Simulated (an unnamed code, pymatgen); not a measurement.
## What cell gives these lines?

Radiation: Cr Kα (mean) X-rays, λ = 2.291 Å. One phase. Its formula is Zn2CoS2O.

The pattern is calculated, not measured: kinematic powder X-ray diffraction, neutral independent atoms without anomalous dispersion, Lorentz-polarisation factor of an unpolarised beam without monochromator (pymatgen; isotropic B of 0.96 Å² (Zn), 0.95 Å² (Co), 0.92 Å² (S) and 1.2 Å² (O)). In this Laue class inequivalent planes fall at the same angle; a line is named by one strong member, which may differ between radiations. Listed are lines of intensity 0.1 or more between 10° and 120°.

```csv
2θ (°),I
15.003,1.1
30.271,4.5
43.433,0.5
46.115,24.6
46.204,100.0
53.855,18.6
62.960,1.1
65.203,9.9
79.584,30.2
79.715,32.3
81.499,1.3
81.694,0.1
87.582,1.6
97.238,9.9
97.368,19.2
97.433,13.1
103.128,0.4
103.393,4.1
111.522,1.8
113.707,3.7
```

**Task.** Index the lines, give the cell and say what the absences tell of the space group.

A cell with hexagonal axes accounts for every line: 1/d² = 4(h² + hk + k²)/(3a²) + l²/c². Least squares over the listed lines gives 4/(3a²) = 0.104339 and 1/c² = 0.012989 Å⁻².

| 2θ (°) | 1/d² obs | hkl | 1/d² calc |
| --- | --- | --- | --- |
| 15.003 | 0.01299 | 001 | 0.01299 |
| 30.271 | 0.05196 | 002 | 0.05196 |
| 43.433 | 0.10434 | 100 | 0.10434 |
| 46.115 | 0.11690 | 003 | 0.11690 |
| 46.204 | 0.11733 | 101 | 0.11733 |
| 53.855 | 0.15629 | 012 | 0.15629 |
| 62.960 | 0.20782 | 004 | 0.20782 |
| 65.203 | 0.22123 | 103 | 0.22124 |
| 79.584 | 0.31216 | 104 | 0.31216 |
| 79.715 | 0.31301 | 110 | 0.31302 |
| 81.499 | 0.32472 | 005 | 0.32472 |
| 81.694 | 0.32600 | 111 | 0.32600 |
| 87.582 | 0.36497 | 112 | 0.36497 |
| 97.238 | 0.42906 | 015 | 0.42906 |
| 97.368 | 0.42991 | 113 | 0.42991 |
| 97.433 | 0.43034 | 021 | 0.43034 |
| 103.128 | 0.46759 | 006 | 0.46760 |
| 103.393 | 0.46931 | 202 | 0.46931 |
| 111.522 | 0.52084 | 114 | 0.52084 |
| 113.707 | 0.53425 | 023 | 0.53425 |

Cell: a = 3.5748 Å, c = 8.7744 Å; volume 97.1 Å³.

In the true structure no condition holds for general hkl: the lattice is primitive. The space group sets no further condition on zones or rows. Absences alone leave P3, P-3, P312, P321, P3m1, P31m, P-31m, P-3m1, P6, P-6, P6/m, P622, P6mm, P-6m2, P-62m and P6/mmm; intensities must choose among them.

In the model, 1 formula unit of Zn2CoS2O fills the cell, 16.2 Å³ a site, density 4.62 g/cm³.

Structure used (Zn2CoS2O, P3m1 (no. 156)):

```
site  atom    x    y       z
  1b    Zn  1/3  2/3  0.6980
  1c    Zn  2/3  1/3  0.3313
  1a    Co    0    0  0.9708
  1c     S  2/3  1/3  0.5924
  1a     S    0    0  0.2256
  1b     O  1/3  2/3  0.9196
```

The structure is made up (other elements in a known structure type) and was relaxed with DFT (PBEsol) in that symmetry; it need not be stable.

Measured cost of the runs behind these results (Zn2CoS2O), all on 4 threads of Arm Neoverse V1, shared host:

| program | run | level | atoms | k-mesh | cutoff | wall time |
| --- | --- | --- | --- | --- | --- | --- |
| pymatgen | X-ray powder pattern | – | – | – | – | 1.5 s |
| unnamed code | cell relaxation | PBEsol, spin-polarised | 6 | 9×9×3 | 420 eV | 53 s |

[Logs are printed without paths, hosts, clocks, repeated set-up lines and the standing remarks that a program may print on its own settings, such as how far it seeks lower states.]

[A formula made up here can match a known compound.]
